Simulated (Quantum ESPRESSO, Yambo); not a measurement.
# A GW run on HfS2 (1T monolayer) in Yambo, with inputs changed, part 2 of 2

A base run on HfS2 (1T monolayer), then changed inputs.

Yambo 5.3.0; PBE and many-body steps on it, plane waves. Known limits of the many-body steps: not at the basis limit; no spin-orbit coupling.

So far. Step 2 (Base): The gap on the mesh goes from 1.33 eV to 2.98 eV, a correction of +1.64 eV. Step 3 (Field direction): Against G0W0 in Yambo (6×6×1 mesh, 126 bands, screening to 129.3 eV, Godby-Needs plasmon pole), the gap moves by +0.000 eV.

## Step 4: Pole fitted at another frequency

Level of this step: G0W0 on PBE, plane waves, norm-conserving pseudopotentials (Yambo).

gw7.in

```
HF_and_locXC
gw0
dyson
ppa
em1d
rim_cut
rim_w
RandQpts= 3000000
RandGvec= 100 RL
CUTGeo= "slab z"
RandGvecW= 9 RL
EXXRLvcs= 50 Ry
VXCRLvcs= 200 Ry
Chimod= "HARTREE"
% BndsRnXp
 1 | 126 |
%
NGsBlkXp= 9.5 Ry
% LongDrXp
 1 | 1 | 0 |
%
% GbndRnge
 1 | 126 |
%
DysSolver= "n"
ExtendOut
PPAPntXp= 15 eV
% QPkrange
 1 | 1 | 11 | 14 |
 4 | 4 | 11 | 14 |
%
```

Started as:

```console
$ OMP_NUM_THREADS=1 mpirun -n 8 yambo -F gw7.in -J gw7 -C gw7 > gw7.log
```

Log:

```text
 Yambo, version 5.3.0

 [02] CORE Variables Setup
 =========================

  [... cell, symmetries and grids as in the set-up ...]

  [02.05] Energies & Occupations
  ==============================

  [X] === General ===
  [X] Electronic Temperature                        :  0.000000  0.000000 [eV K]
  [X] Bosonic    Temperature                        :  0.000000  0.000000 [eV K]
  [X] Finite Temperature mode                       : no
  [X] El. density                                   :  0.12999E+24 [cm-3]
[...]
QP @ state[ 1 ] b range                          :  11  14
  QP @ state[ 2 ] K range                          :   4   4
  QP @ state[ 2 ] b range                          :  11  14
  GF energies kind                                 : Perdew, Burke & Ernzerhof(X)+Perdew, Burke & Ernzerhof(C)
  GF WF`s kind                                     : Perdew, Burke & Ernzerhof(X)+Perdew, Burke & Ernzerhof(C)
  Xs energies kind                                 : Perdew, Burke & Ernzerhof(X)+Perdew, Burke & Ernzerhof(C)
  Xs WF`s kind                                     : Perdew, Burke & Ernzerhof(X)+Perdew, Burke & Ernzerhof(C)

 [14] Game Over & Game summary
```

This step gave:

```yaml
g0w0_gap_on_the_points_computed: 2.962 eV
starting_gap_on_the_mesh: 1.333 eV
k_of_the_valence_top: 0, 0, 0
k_of_the_conduction_bottom: 0, -0.5, 0
least_direct_g0w0_gap_on_the_computed_points: 3.965 eV
```

Against G0W0 in Yambo (6×6×1 mesh, 126 bands, screening to 129.3 eV, Godby-Needs plasmon pole), the gap moves by −0.016 eV.

## Step 5: Exchange cutoff of one rydberg

gw8.in, as its differences from gw7.in of step 4:

```diff
@@ -11,3 +11,3 @@
 RandGvecW= 9 RL
-EXXRLvcs= 50 Ry
+EXXRLvcs= 1 Ry
 VXCRLvcs= 200 Ry
@@ -26,3 +26,3 @@
 ExtendOut
-PPAPntXp= 15 eV
+PPAPntXp= 27.21138 eV
 % QPkrange
```

Started as:

```console
$ OMP_NUM_THREADS=1 mpirun -n 8 yambo -F gw8.in -J gw8,gw2_W -C gw8 > gw8.log
```

Log:

```text
 Yambo, version 5.3.0

 [02] CORE Variables Setup
 =========================

  [... cell, symmetries and grids as in the set-up ...]

  [02.05] Energies & Occupations
  ==============================

  [X] === General ===
  [X] Electronic Temperature                        :  0.000000  0.000000 [eV K]
  [X] Bosonic    Temperature                        :  0.000000  0.000000 [eV K]
  [X] Finite Temperature mode                       : no
  [X] El. density                                   :  0.12999E+24 [cm-3]
  [X] Fermi Level                                   : -1.496263 [eV]

  [X] === Gaps and Widths ===
  [X] Conduction Band Min                           :  1.332887 [eV]
  [X] Valence Band Max                              :  0.000000 [eV]
  [X] Filled Bands                                  :  12
  [X] Empty Bands                                   :   13  257
  [X] Direct Gap                                    :  2.101184 [eV]
  [X] Direct Gap localized at k                     :  1
  [X] Indirect Gap                                  :  1.332887 [eV]
  [X] Indirect Gap between kpts                     :   1   4
  [X] Last valence band width                       :  1.727569 [eV]
  [X] 1st conduction band width                     :  1.477393 [eV]

 [03] Transferred momenta grid and indexing
 ==========================================

 IBZ Q-points                                      :   7
 BZ  Q-points                                      :   36

 K/Q-points units:
 rlu = crystal or reduced units; cc = cartesian coordinates; iku = interal k-units

 Q [1]          [rlu]:  0.000000  0.000000  0.000000
 Q [2]          [rlu]:  0.35671E-17  0.16667       0.0000
 Q [3]          [rlu]:  0.71342E-17  0.33333       0.0000
 Q [4]          [rlu]: -0.10701E-16 -0.50000       0.0000
 Q [5]          [rlu]:  0.166667  0.166667  0.000000
 Q [6]          [rlu]:  0.166667  0.333333  0.000000
 Q [7]          [rlu]:  0.333333  0.333333  0.000000

 [04] Coloumb potential Random Integration (RIM)
 ===============================================

 Summary of Coulomb integrals for non-metallic bands |Q|[au] RIM/Bare

 Q [1] 0.100000E-4 0.969710 * Q [2] 0.175294 1.032712
 Q [5] 0.303618 1.033713 * Q [3] 0.350588 1.028971
 Q [6] 0.463784 1.019050 * Q [4] 0.525882 1.015266
 Q [7] 0.607236 1.011534
 Non-periodic chartesian directions : none
 Optical renormalization            :  30.23562 [au]
 Polarizability dimension           : length

 [05] Coloumb potential CutOff slab z
 ====================================

 [06] Dipoles
 ============

  [06.01] Setup: observables and procedures
  =========================================

 [07] Dynamic Dielectric Matrix (PPA)
 ====================================

  Sc/G bands                                       :    1  126
  Sc/G damping                                     :  0.100000 ev
  Sc bands terminator                              : no
  Sx RL components                                 :  11

  QP @ state[ 1 ] K range                          :  1  1
  QP @ state[ 1 ] b range                          :  11  14
  QP @ state[ 2 ] K range                          :   4   4
  QP @ state[ 2 ] b range                          :  11  14
  GF energies kind                                 : Perdew, Burke & Ernzerhof(X)+Perdew, Burke & Ernzerhof(C)
  GF WF`s kind                                     : Perdew, Burke & Ernzerhof(X)+Perdew, Burke & Ernzerhof(C)
  Xs energies kind                                 : Perdew, Burke & Ernzerhof(X)+Perdew, Burke & Ernzerhof(C)
  Xs WF`s kind                                     : Perdew, Burke & Ernzerhof(X)+Perdew, Burke & Ernzerhof(C)

 [14] Game Over & Game summary
```

The run ended normally, though the input holds a fault or crude settings.

The fault put into this input: exchange cutoff of one rydberg. It printed a gap of 1.58 eV, an artefact of the input.

## Step 6: Side by side

| run | mesh | bands | screening cutoff (eV) | DFT gap (eV) | gap on the mesh (eV) | direct (eV) |
| --- | --- | --- | --- | --- | --- | --- |
| base | 6×6×1 | 126 | 129.3 | 1.333 | 2.977 | 3.992 |
| field direction | 6×6×1 | 126 | 129.3 | 1.333 | 2.977 | 3.992 |
| pole fitted at another frequency | 6×6×1 | 126 | 129.3 | 1.333 | 2.962 | 3.965 |

## Step 7: What came out

* base: 2.977 eV
* field direction: 2.977 eV
* pole fitted at another frequency: 2.962 eV
* known limits: not at the basis limit; no spin-orbit coupling

In words: Field direction: no change against base (keys changed: LongDrXp). Pole fitted at another frequency: −0.016 eV against base (keys changed: PPAPntXp). Bands and cutoff are finite, so the gap is not at the basis limit. The miss can reach some tenths of an eV and take either sign; the mesh is an error of its own. In the G0W0 runs levels were corrected at 2 k points alone, so a gap called «on the mesh» is the least over those, and an edge elsewhere would be missed. The many-body steps are scalar-relativistic: spin-orbit coupling is not in them.

[Paths, hosts, dates, memory and timing lines, banners, echoed tables and standing remarks are left out of the program output.]

[Logs are printed without paths, hosts, clocks, repeated set-up lines and the standing remarks that a program may print on its own settings, such as how far it seeks lower states.]

[Runs of the session that timed out or met a known fault of the program may be left out.]

[Hosts, paths, dates, database ids (printed as entryN), source tags and the programs' standing remarks are cut or masked in the printed files.]

[This study's Quantum ESPRESSO runs used version 7.5.]
